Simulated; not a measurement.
# KRb3Cl4 (K on 25 % of the Rb sites, one arrangement): spectral function in the small cell's zone, part 2 of 2

Wanted: the spectral function A(k,E) of KRb3Cl4 (K on 25 % of the Rb sites, one arrangement) along the parent's path.

DFT, LDA, plane-wave PAW, default files, scalar-relativistic.

So far: The starting structure; Unfolding onto the small cell.

The structure was built from a prototype and need not be the compound's stable phase.

**2. Unfolding onto the small cell (continued)**

Window up to 7.9 eV; the window's lower edge cuts through K 3s, whose entries are artefacts of the cut. Shell moments, by row:

| element | shell | occupied states an atom | centre of occupied part (eV) | rms width of occupied part (eV) | centre up to the window's top (eV) | rms width up to the window's top (eV) |
| --- | --- | --- | --- | --- | --- | --- |
| K | 3s | 1.298 | -27.33 | 0.04831 | -27.33 | 0.04831 |
| K | 4s | 0.3083 | -9.278 | 7.856 | 3.048 | 8.118 |
| K | 3p | 5.913 | -11.12 | 0.3354 | -11.12 | 0.3354 |
| K | 4p* | 0.1522 | -2.216 | 2.801 | 6.691 | 2.382 |
| Rb | 4s | 1.929 | -24.21 | 0.1251 | -24.21 | 0.1251 |
| Rb | 5s | 0.3259 | -9.931 | 8.141 | 2.618 | 8.683 |
| Rb | 4p | 5.849 | -8.431 | 0.5117 | -8.431 | 0.5117 |
| Rb | 5p* | 0.2034 | -1.098 | 1.125 | 6.606 | 2.3 |
| Cl | 3s | 1.898 | -12.29 | 1.173 | -11.47 | 4.06 |
| Cl | 3p | 5.779 | -1.02 | 1.4 | -0.9001 | 1.705 |

ELF in the ac plane at fractional y = 0.000, with atoms of K and Rb within 0.2 Å of it. It is the smooth field of the valence electrons, not physical close to the nuclei.

Values, 11 rows by 16 columns, each cell a mean:
```
0.81 0.82 0.41 0.03 0.02 0.36 0.81 0.71 0.59 0.83 0.61 0.09 0.01 0.18 0.72 0.84
0.48 0.28 0.05 0.03 0.03 0.05 0.30 0.59 0.65 0.45 0.12 0.03 0.03 0.03 0.16 0.42
0.01 0.01 0.03 0.04 0.04 0.03 0.02 0.03 0.04 0.02 0.02 0.04 0.05 0.04 0.02 0.01
0.32 0.15 0.03 0.03 0.03 0.03 0.18 0.43 0.49 0.29 0.06 0.03 0.03 0.03 0.08 0.26
0.83 0.77 0.32 0.02 0.02 0.28 0.76 0.79 0.73 0.82 0.52 0.06 0.01 0.13 0.63 0.83
0.70 0.86 0.56 0.04 0.03 0.49 0.85 0.50 0.27 0.79 0.73 0.14 0.01 0.27 0.82 0.79
0.80 0.63 0.19 0.02 0.02 0.17 0.63 0.82 0.82 0.76 0.36 0.04 0.02 0.07 0.45 0.76
0.13 0.05 0.02 0.04 0.04 0.03 0.07 0.22 0.26 0.13 0.03 0.03 0.04 0.03 0.03 0.09
0.04 0.02 0.03 0.04 0.04 0.03 0.03 0.10 0.12 0.05 0.03 0.04 0.04 0.03 0.02 0.03
0.70 0.48 0.12 0.02 0.02 0.11 0.50 0.77 0.80 0.65 0.24 0.03 0.02 0.04 0.32 0.64
0.73 0.85 0.52 0.03 0.03 0.45 0.84 0.57 0.38 0.80 0.70 0.12 0.01 0.24 0.79 0.81
```
Columns run along a (7.4 Å), rows up along c (7.4 Å). Atoms in or near the plane, at fractional coordinates: K at (0.00, 0.00), K at (0.00, 0.50), Rb at (0.50, 0.00), Rb at (0.50, 0.50).

Electrostatic potential energy in the ac plane at fractional y = 0.000, with atoms of K and Rb within 0.2 Å of it. With pseudopotentials it is smooth inside the atoms' cores, unlike the true potential.

Values in eV, 11 rows by 16 columns, each cell a mean:
```
-34 -17   3   8   8   5 -13 -54 -62 -32   1   7   8   6  -7 -29
  0   4   8   9   9   8   5   0  -2   3   7   9   9   9   6   2
  8   8   9  10  10  10   9   7   7   8   9  10  10  10   9   8
  4   6   8  10  10   9   6   3   3   5   8   9  10   9   7   5
-27 -12   4   8   8   5  -8 -42 -50 -22   2   8   8   6  -3 -22
-44 -26   0   7   7   3 -24 -70 -73 -49  -2   7   8   5 -13 -39
-15  -4   6   8   9   7  -2 -22 -29  -9   4   8   9   7   1 -12
  6   8   9  10  10   9   8   6   5   7   9  10  10   9   8   7
  7   8   9  10  10   9   8   7   7   8   9  10  10  10   9   7
 -7   0   7   9   9   7   2 -11 -16  -3   6   9   9   8   4  -5
-41 -23   1   7   8   4 -21 -66 -71 -44  -1   7   8   5 -11 -37
```
Columns run along a (7.4 Å; values clipped at the 3rd and 97th percentile), rows up along c (7.4 Å). Atoms in or near the plane, at fractional coordinates: K at (0.00, 0.00), K at (0.00, 0.50), Rb at (0.50, 0.00), Rb at (0.50, 0.50).

Valence density in the ac plane at fractional y = 0.000, with atoms of K and Rb within 0.2 Å of it. It is the smooth field of the valence electrons, not physical close to the nuclei.

Ten even steps from '0' (0.0 e/Å³) to '9' (4.2 e/Å³), each cell a mean:
```
962000002444310000148
531000001343200000014
100000000111000000001
000000000000000000000
000000000000000000000
000000000000000000000
000000000000000000000
100000000111000000001
531000001343200000024
962000002444310000148
972000002434410000159
751000001444310000036
210000000122100000002
000000000000000000000
000000000000000000000
000000000000000000000
000000000000000000000
000000000000000000000
210000000222100000012
751000001444310000036
973000002434410000159
```
Columns run along a (7.4 Å), rows up along c (7.4 Å). Atoms in or near the plane, at fractional coordinates: K at (0.00, 0.00), K at (0.00, 0.50), Rb at (0.50, 0.00), Rb at (0.50, 0.50).

Recipe: projected DOS times atomic cross section and asymmetry factor (linear light, 10° from the polarisation), occupied states only, Fermi edge at 20 K, a Lorentzian width of 0.2 eV growing by 0.03 eV per eV of binding energy, and a resolution of 0.15 eV. Curves are cut 10 eV under the photon energy, above any shell that the free atom's threshold puts out of reach, or at the lower edge of the window: 7.2 eV at 21.2 eV, 26.3 eV at 40.8 eV, 27.4 eV at 1486.7 eV, 27.4 eV at 2984.3 eV and 27.4 eV at 5414.7 eV. A star in tables and legends marks shells that hold the states left over by the projection (0.5 % of the filled ones), a stand-in for orbitals that the files don't project on. Matrix elements of the solid and inelastic losses aren't modelled, nor non-dipole terms, which matter above 3 keV.

Share of each shell in the spectrum's area (%), by photon energy:

| shell | 21.2 eV | 40.8 eV | 1486.7 eV | 2984.3 eV | 5414.7 eV |
| --- | --- | --- | --- | --- | --- |
| K 3s | 0.0 | 0.0 | 2.6 | 2.9 | 3.2 |
| K 3p | 0.0 | 6.1 | 7.0 | 3.9 | 2.2 |
| Rb 4s | 0.0 | 2.3 | 18.1 | 25.7 | 34.7 |
| Rb 4p | 0.0 | 69.9 | 41.8 | 41.3 | 35.7 |
| Cl 3s | 0.0 | 13.9 | 18.1 | 19.7 | 20.5 |
| Cl 3p | 99.9 | 7.6 | 12.3 | 6.2 | 3.3 |

The window's lower edge cuts through K 3s, so the shares at energies that reach it are artefacts of the cut.

States with weight above 0.08 nearest the zero at Γ of the zone, within the window kept, -2.1 to 7.5 eV (levels that the program groups as degenerate share a row):

| E (eV) | weight, total |
| --- | --- |
| -0.12 | 0.99 |
| -0.11 | 1.95 |
| 5.22 | 0.96 |
| 5.77 | 0.90 |
| 5.79 | 0.98 |
| 5.97 | 0.12 |

States with weight above 0.08 nearest the zero at X of the zone, within the window kept, -2.1 to 7.5 eV (levels that the program groups as degenerate share a row):

| E (eV) | weight, total |
| --- | --- |
| -2.12 | 0.49 |
| -2.05 | 0.50 |
| -0.32 | 0.50 |
| -0.31 | 0.99 |
| -0.29 | 0.49 |
| 7.40 | 0.50 |
| 7.47 | 0.49 |

States with weight above 0.08 nearest the zero at M of the zone, within the window kept, -2.1 to 7.5 eV (levels that the program groups as degenerate share a row):

| E (eV) | weight, total |
| --- | --- |
| -1.08 | 1.94 |
| -0.01 | 0.99 |
| 5.77 | 0.10 |
| 5.97 | 0.86 |
| 6.91 | 0.99 |

States with weight above 0.08 nearest the zero at R of the zone, within the window kept, -2.1 to 7.5 eV (levels that the program groups as degenerate share a row):

| E (eV) | weight, total |
| --- | --- |
| -1.72 | 1.97 |
| -1.72 | 0.99 |

The largest force component on a free atom is 0.009 eV/Å, so the atoms are at rest for these settings too.

**3. Other settings: scf.lower_state_search = "light"**

This step: DFT, LDA, plane-wave PAW, default files, scalar-relativistic; changed: scf.lower_state_search = "light".

Some settings are changed to see whether the read-outs move.

Input file input.yaml:

```yaml
crystal:
  lattice:
    - [7.427, 0.0, 0.0]
    - [0.0, 7.427, 0.0]
    - [0.0, 0.0, 7.427]
  atoms:
    - { symbol: K, position: [0.0, 0.0, 0.0] }
    - { symbol: K, position: [0.0, 0.0, 0.5] }
    - { symbol: Rb, position: [0.0, 0.5, 0.0] }
    - { symbol: Rb, position: [0.0, 0.5, 0.5] }
    - { symbol: Rb, position: [0.5, 0.0, 0.0] }
    - { symbol: Rb, position: [0.5, 0.0, 0.5] }
    - { symbol: Rb, position: [0.5, 0.5, 0.0] }
    - { symbol: Rb, position: [0.5, 0.5, 0.5] }
    - { symbol: Cl, position: [0.2450068075, 0.2450068075, 0.25] }
    - { symbol: Cl, position: [0.2450068075, 0.2450068075, 0.75] }
    - { symbol: Cl, position: [0.2450068075, 0.7549931925, 0.25] }
    - { symbol: Cl, position: [0.2450068075, 0.7549931925, 0.75] }
    - { symbol: Cl, position: [0.7549931925, 0.2450068075, 0.25] }
    - { symbol: Cl, position: [0.7549931925, 0.2450068075, 0.75] }
    - { symbol: Cl, position: [0.7549931925, 0.7549931925, 0.25] }
    - { symbol: Cl, position: [0.7549931925, 0.7549931925, 0.75] }
kpoints:
  mp_grid: { grid: [4, 4, 4] }
scf:
  occupations: { method: fermi_dirac, width: 0.02 }
  n_extra_bands: 21
  lower_state_search: light
hamiltonian:
  xc: lda
  pseudopotentials: { kind: paw }
output:
  forces: true
  stress: true
  eigenstates:
    kpoints:
      - [0.0, 0.0, 0.0]
      - [0.0, 0.5, 0.0]
      - [0.5, 0.0, 0.0]
      - [-0.25, -0.25, 0.0]
      - [0.5, 0.5, 0.0]
      - [0.25, 0.25, 0.0]
      - [0.25, 0.25, 0.25]
      - [0.5, 0.5, 0.5]
      - [-0.25, -0.25, -0.25]
      - [-0.25, 0.0, -0.25]
      - [0.5, 0.0, 0.5]
      - [0.25, 0.0, 0.25]
      - [0.0, 0.0, 0.5]
    e_range: [-7.0, 6.0]
    unfold: { supercell_matrix: [[2, 0, 0], [0, 2, 0], [0, 0, 2]] }
```

Run with:

```console
dft run input.yaml --threads 4 --pin off --max-ram 12288MiB --backend cpu --events-out ev --progress --plain --runs-dir out
```

Numbers of over 12 decimals in the logs are rounded to 6 here.

Output:

```text
[...]
Crystal: 16 atoms, lattice volume = 409.676 Å³
Basis set: ecut = 420 eV, 8121 PW (Γ)
Bands: 85, of which v1, the nominal top of the filled ones, is band 64 counted from 1 (63 counted from 0)
Symmetry: 32 space group operations
[...]
k-points: 18 of 64
[...]
SCF iter   1: F=—  HF=-30400.938437 eV  |F-HF|=—  |Δ(HF+E_count)|=         —  Δρ=6.86e-3  dr2=1.96e-1  ethr=1.77e-3  ⟨swp⟩=11.2  Hψ=8621  notcnv=0  defer=28
[...]
SCF iter   6: F=-30400.878698 eV  HF=-30400.878698 eV  |F-HF|=3.66e-9  |Δ(HF+E_count)|=   1.99e-7  Δρ=2.53e-6  dr2=2.65e-8  ethr=7.81e-11  ⟨swp⟩=13.1  Hψ=8373  notcnv=0
SCF 1 converged in 6 iterations: F = -30400.878698 eV  dr2 = 2.65e-8
[...]
NSCF: frozen V_eff on 13 k-points
SCF converged after 6 iterations
Free energy (F): -30400.878698 eV
[...]
Internal energy: -30400.878698 eV  (E = F + TS)
E sigma→0 (E₀):  -30400.878698 eV
Fermi energy:    6.263521 eV
[...]
--- Forces (eV/Å), atoms counted from 1 ---
  atom   1  K     -0.00000000     0.00000000     0.00000000
  atom   2  K     -0.00000000     0.00000000    -0.00000000
  atom   3  Rb     0.00000000     0.00000000     0.00000000
  atom   4  Rb     0.00000000     0.00000000    -0.00000000
  atom   5  Rb     0.00000000     0.00000000     0.00000000
  atom   6  Rb     0.00000000    -0.00000000    -0.00000000
  atom   7  Rb     0.00000000    -0.00000000     0.00000000
  atom   8  Rb    -0.00000000    -0.00000000     0.00000000
  atom   9  Cl     0.00886596     0.00886596     0.00000000
  atom  10  Cl     0.00886596     0.00886596     0.00000000
  atom  11  Cl     0.00886596    -0.00886596     0.00000000
  atom  12  Cl     0.00886596    -0.00886596     0.00000000
  atom  13  Cl    -0.00886596     0.00886596     0.00000000
  atom  14  Cl    -0.00886596     0.00886596     0.00000000
  atom  15  Cl    -0.00886596    -0.00886596     0.00000000
  atom  16  Cl    -0.00886596    -0.00886596     0.00000000
  max |Σ_I F_I| component: 3.47e-18 eV/Å
--- Stress (GPa, compression-positive) ---
        0.883543       0.000000       0.000000
       -0.000000       0.883543       0.000000
        0.000000       0.000000       0.846670
  P = ⅓ Tr σ = 0.8713 GPa (8.713 kbar)
--- Band table (eV; the first three rows and the last of 18) ---
  k-point 0: bands = [... 60 lower, 3.5326, 3.6208, 3.6286, 3.6417, 8.8650, 9.4089, 9.4270, 9.4505, ... 17 higher]
  k-point 1: bands = [... 60 lower, 3.5052, 3.5052, 3.5734, 3.5961, 9.3101, 9.5703, 9.7297, 9.8689, ... 17 higher]
  k-point 2: bands = [... 60 lower, 3.4637, 3.4637, 3.4905, 3.4905, 9.9758, 9.9758, 10.2902, 10.2902, ... 17 higher]
  k-point 17: bands = [... 60 lower, 2.8309, 2.8309, 2.8603, 2.8603, 11.7705, 11.7705, 11.8398, 11.8398, ... 17 higher]
```

It took 22 s on 4 threads of Arm Neoverse V1, shared host; peak memory 1.2 GiB; 85 s of CPU time.

Numbers from this step:

| Item | Value |
| --- | --- |
| pressure | 0.8713 GPa |

A(k,E), total over k along the path and E. Zero: valence-band maximum.

Values in eV⁻¹, 12 rows by 16 columns, each cell a mean:
```
0.53 1.11 0.42 0.91 0.92 1.35 0.94 2.21 0.03 0.02 0.02 0.05 0.07 0.04 0.07 0.80
2.00 0.10 0.04 0.65 0.13 0.37 1.83 0.62 0.01 0.01 0.01 0.01 0.03 0.02 0.01 0.64
0.30 0.02 0.01 0.04 0.02 0.03 0.24 0.10 0.01 0.00 0.00 0.01 0.01 0.01 0.01 0.04
0.03 0.01 0.01 0.01 0.01 0.02 0.03 0.02 0.01 0.00 0.00 0.01 0.01 0.01 0.00 0.01
0.02 0.01 0.01 0.01 0.01 0.01 0.02 0.02 0.01 0.01 0.01 0.01 0.01 0.01 0.01 0.01
0.03 0.02 0.02 0.02 0.02 0.02 0.03 0.02 0.01 0.01 0.01 0.01 0.02 0.01 0.01 0.02
0.09 0.06 0.05 0.06 0.05 0.06 0.09 0.07 0.03 0.02 0.02 0.03 0.04 0.04 0.02 0.05
2.52 1.68 1.23 1.02 1.02 1.32 2.34 1.71 0.13 0.07 0.06 0.19 1.11 0.96 0.08 0.83
0.41 0.80 0.88 1.67 1.70 1.51 0.63 1.27 2.46 0.82 0.59 1.73 0.98 0.39 1.07 1.77
0.10 0.53 0.90 0.35 0.35 0.24 0.06 0.08 0.49 2.17 2.40 1.15 0.94 1.63 1.89 0.43
0.02 0.08 0.09 0.03 0.03 0.03 0.02 0.02 0.04 0.08 0.09 0.05 0.08 0.14 0.08 0.03
0.01 0.01 0.02 0.01 0.01 0.01 0.01 0.01 0.01 0.02 0.02 0.02 0.02 0.02 0.02 0.01
```
Columns: k along the path (Å⁻¹) from 0 to 6.40 (not evenly spaced); rows upwards: E (eV) from -4.08 to 6.96.

Peaks of A(k,E) at the labelled points: for each region the eleven nearest the zero at most, each over 6 % of that point's highest, and the highest may be left out; weight and spread sum the levels within three half widths or 0.3 eV, so near peaks share levels. Peaks of the spectral function:

| point | weight on | E (eV) | A (1/eV) | weight near the peak | rms spread of levels (eV) |
| --- | --- | --- | --- | --- | --- |
| Γ | total | -0.12 | 9.326 | 2.957 | 0.015 |
| Γ | total | 5.22 | 3.245 | 0.957 | 0 |
| Γ | total | 5.78 | 6.107 | 2.002 | 0.047 |
| X | total | -2.08 | 2.83 | 0.987 | 0.034 |
| X | total | -0.32 | 6.199 | 1.998 | 0.023 |
| M | total | -1.08 | 6.197 | 1.943 | 0 |
| M | total | -0.02 | 3.241 | 1.031 | 0.044 |
| M | total | 5.96 | 2.824 | 0.96 | 0.062 |
| M | total | 6.9 | 3.177 | 0.989 | 0 |
| R | total | -1.72 | 9.442 | 2.967 | 0.002 |

Edge weights, by row:

| state (among the solved points) | E (eV) | k1 | k2 | k3 | weight |
| --- | --- | --- | --- | --- | --- |
| valence top | 0 | 0.5 | 0 | 0.5 | 0.488 |
| valence top | 0 | 0 | 0.5 | 0.5 | 0.488 |
| valence top | 0 | 0.5 | 0.5 | 0.5 | 0.016 |
| conduction bottom | 5.223 | 0 | 0 | 0 | 0.957 |
| conduction bottom | 5.223 | 0.5 | 0.5 | 0 | 0.033 |

Levels are drawn here with a half width of 0.1 eV, so heights of A(k,E) don't compare between steps with other widths.

The two runs compared:

| quantity | this run | base run | difference |
| --- | --- | --- | --- |
| gap on the k-mesh (eV) | 5.2233 | 5.2233 | -5.3e-15 |

The gap on the k-mesh moves by 0.00 eV at most against the base run, and the converged energy is the same to the last digits.

**4. Outcome**

```yaml
least_gap_of_the_main_run_on_its_meshes_and_path: 5.22 eV
valence_top_among_the_solved_points: 0.00 eV, weight 0.49 at (0.50, 0.00, 0.50) of the small cell's zone
conduction_bottom_among_the_solved_points: 5.22 eV, weight 0.96 at (0.00, 0.00, 0.00) of the small cell's zone
weight_of_the_stored_levels_near_the_edges_6_ev_each_way_at_most_held_by_levels_of_under_half_a_state: 17 %, in 5.1 levels a point
strongest_listed_peak_within_13_ev_of_the_zero_at_1486p7_ev: 8.3 eV binding, mostly Rb 4p
strongest_listed_peak_within_13_ev_of_the_zero_at_21p2_ev: 0.3 eV binding, mostly Cl 3p
```

**Reading.** In KRb3Cl4 (K on 25 % of the Rb sites, one arrangement), 75 % of the unfolded weight of the stored levels near the edges (6 eV each way at most) lies in levels of weight 0.8 or more, which follow one band of the small cell, and 17 % in levels under 0.5; close or degenerate levels can share a band's weight without a visible splitting, and the cell has a gap of 5.22 eV. At 1486.7 eV the valence spectrum has its highest listed peaks within 13 eV at 8.3 eV (Rb 4p), 11.1 eV (K 3p) and 12.6 eV (Cl 3s). The shell named is the one with most of the intensity, cross sections included, not always the one with most states there. In the main run, from 1486.7 eV towards hard X-rays the Rb 4s share grows by 17 points, as its cross section falls more slowly with photon energy than those of the shells it gains on. The window's lower edge cuts through the K 3s line, so its counts, centres and shares of the area are artefacts of the cut. The spectra rest on a 4×4×4 mesh, so closely spaced maxima can be ripples of the mesh. Semilocal Kohn–Sham gaps are too small. Point labels of the unfolded spectra are those of the small cell's ideal zone; band tables of other cells use their own zones, and a strained cell shifts the points a little. One cell of 16 atoms and one direction of each star were sampled; over many such cells the split levels would merge into broadened bands.

[Logs are printed without paths, hosts, clocks, repeated set-up lines and the standing remarks that a program may print on its own settings, such as how far it seeks lower states.]

[Hosts, paths, dates, database ids (printed as entryN), source tags and the programs' standing remarks are cut or masked in the printed files.]

[Maps of the electrostatic potential energy from the program leave out the sawtooth potential of an applied field or a dipole correction, so their vacuum need not be flat; work functions include it.]
